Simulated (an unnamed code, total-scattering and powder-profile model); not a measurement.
**One structure, several PDFs: Cr₂Ga**

Space group I4/mcm (no. 140), a = 5.7276 Å, c = 4.8496 Å.

| site | atom | x | y | z |
| --- | --- | --- | --- | --- |
| 4a | Ga | 0 | 0 | 3/4 |
| 8h | Cr | 0.1250 | 0.3750 | 1/2 |

The structure is made up (other elements in a known structure type) and was relaxed with DFT (PBE) in that symmetry; it need not be stable.

G(r) = 4πr[ρ(r) − ρ₀] is calculated in real space: each pair gives a Gaussian of variance (Ui + Uj)(1 − δ₂/r² + Qbroad²r²) and weight bi bj/⟨b⟩², damped by exp(−(Qdamp r)²/2) and cut at Qmax. Base settings: X-ray weights (bi = Z), Uiso Ga 0.0108, Cr 0.0104 Å², Qmax 20 Å⁻¹, Qdamp 0.045 Å⁻¹, Qbroad 0.017 Å⁻¹, δ₂ 2 Å², r up to 10.0 Å.

Maxima of clear prominence from the shortest distance on (24 at most), r in Å (G in Å⁻²): 2.03 (-0.9), 2.56 (5.7), 3.18 (0.1), 3.87 (1.2), 4.26 (0.4), 4.76 (2.0), 5.13 (1.8), 5.69 (0.2), 6.39 (3.7), 7.09 (0.7), 7.54 (3.1), 8.23 (0.4), 8.67 (0.1), 9.39 (6.8).

Change: Qmax to 35.

Maxima: 2.01 (-0.9), 2.56 (5.8), 3.18 (0.2), 3.87 (1.2), 4.26 (0.3), 4.76 (2.0), 5.13 (1.7), 5.69 (0.2), 6.38 (3.7), 7.09 (0.7), 7.54 (3.1), 8.22 (0.4), 8.67 (0.0), 9.39 (6.9). Against the base, the maximum nearest 2.03 Å goes from -0.9 to -0.9 Å⁻² (shells may merge or split there), the r.m.s. of G beyond 7.0 Å goes from 2.47 to 2.47 and the largest change of G is -0.1 Å⁻², at 2.7 Å. Qmax sets the resolution: a lower cut widens all peaks alike and adds ripples of period 2π/Qmax.

Change: Qmax to 16.

Maxima: 2.00 (-0.9), 2.57 (5.6), 3.14 (-0.1), 3.86 (1.2), 4.25 (0.3), 4.75 (1.9), 5.12 (1.6), 5.69 (0.4), 6.39 (3.8), 7.08 (0.6), 7.55 (3.1), 8.22 (0.4), 8.66 (-0.1), 9.39 (6.7). Against the base, the maximum nearest 2.03 Å goes from -0.9 to -0.9 Å⁻² (shells may merge or split there), the r.m.s. of G beyond 7.0 Å goes from 2.47 to 2.47 and the largest change of G is +0.3 Å⁻², at 3.0 Å. Qmax sets the resolution: a lower cut widens all peaks alike and adds ripples of period 2π/Qmax.

Change: Qdamp to 0.08.

Maxima: 2.03 (-0.9), 2.56 (5.6), 3.18 (0.1), 3.87 (1.2), 4.26 (0.4), 4.76 (1.9), 5.13 (1.7), 5.69 (0.2), 6.39 (3.4), 7.09 (0.6), 7.54 (2.8), 8.23 (0.3), 8.67 (0.0), 9.39 (5.6). Against the base, the maximum nearest 2.03 Å goes from -0.9 to -0.9 Å⁻² (shells may merge or split there), the r.m.s. of G beyond 7.0 Å goes from 2.47 to 2.06 and the largest change of G is -1.2 Å⁻², at 9.4 Å. Qdamp scales G by exp(−(Qdamp r)²/2), so it lowers the near peaks least.

Change: δ₂ to 0.

Maxima: 2.57 (4.7), 3.88 (1.0), 4.25 (0.2), 4.76 (1.9), 5.12 (1.6), 5.69 (0.1), 6.39 (3.6), 7.09 (0.6), 7.54 (3.0), 8.23 (0.3), 8.67 (0.0), 9.39 (6.7). Against the base, the maximum at 2.03 Å is no longer clear, the r.m.s. of G beyond 7.0 Å goes from 2.47 to 2.43 and the largest change of G is -0.9 Å⁻², at 2.5 Å. δ₂ narrows mostly the nearest peaks, as correlated motion does.

**Question.** One more setting was changed from the base, and the maxima became 2.55 (6.4), 3.18 (-0.9), 3.89 (1.8), 4.75 (2.4), 5.13 (0.9), 5.67 (0.1), 6.35 (4.7), 7.09 (0.4), 7.53 (2.2), 8.23 (0.9), 9.38 (7.3). Which, and how?

Against the base, the maximum at 2.03 Å is no longer clear, the r.m.s. of G beyond 7.0 Å goes from 2.47 to 2.57 and the largest change of G is +1.5 Å⁻², at 6.2 Å. The change: the radiation to neutrons. Distances stay, weights change with bi bj.

Measured cost of a run of the study that this comes from (unnamed code, cell relaxation, PBE, spin-polarised, Cr2Ga, 6 atoms, k-mesh 7×7×7, cutoff 420 eV): 75 s on 4 threads of Arm Neoverse V2, shared host.

[A formula made up here can match a known compound.]
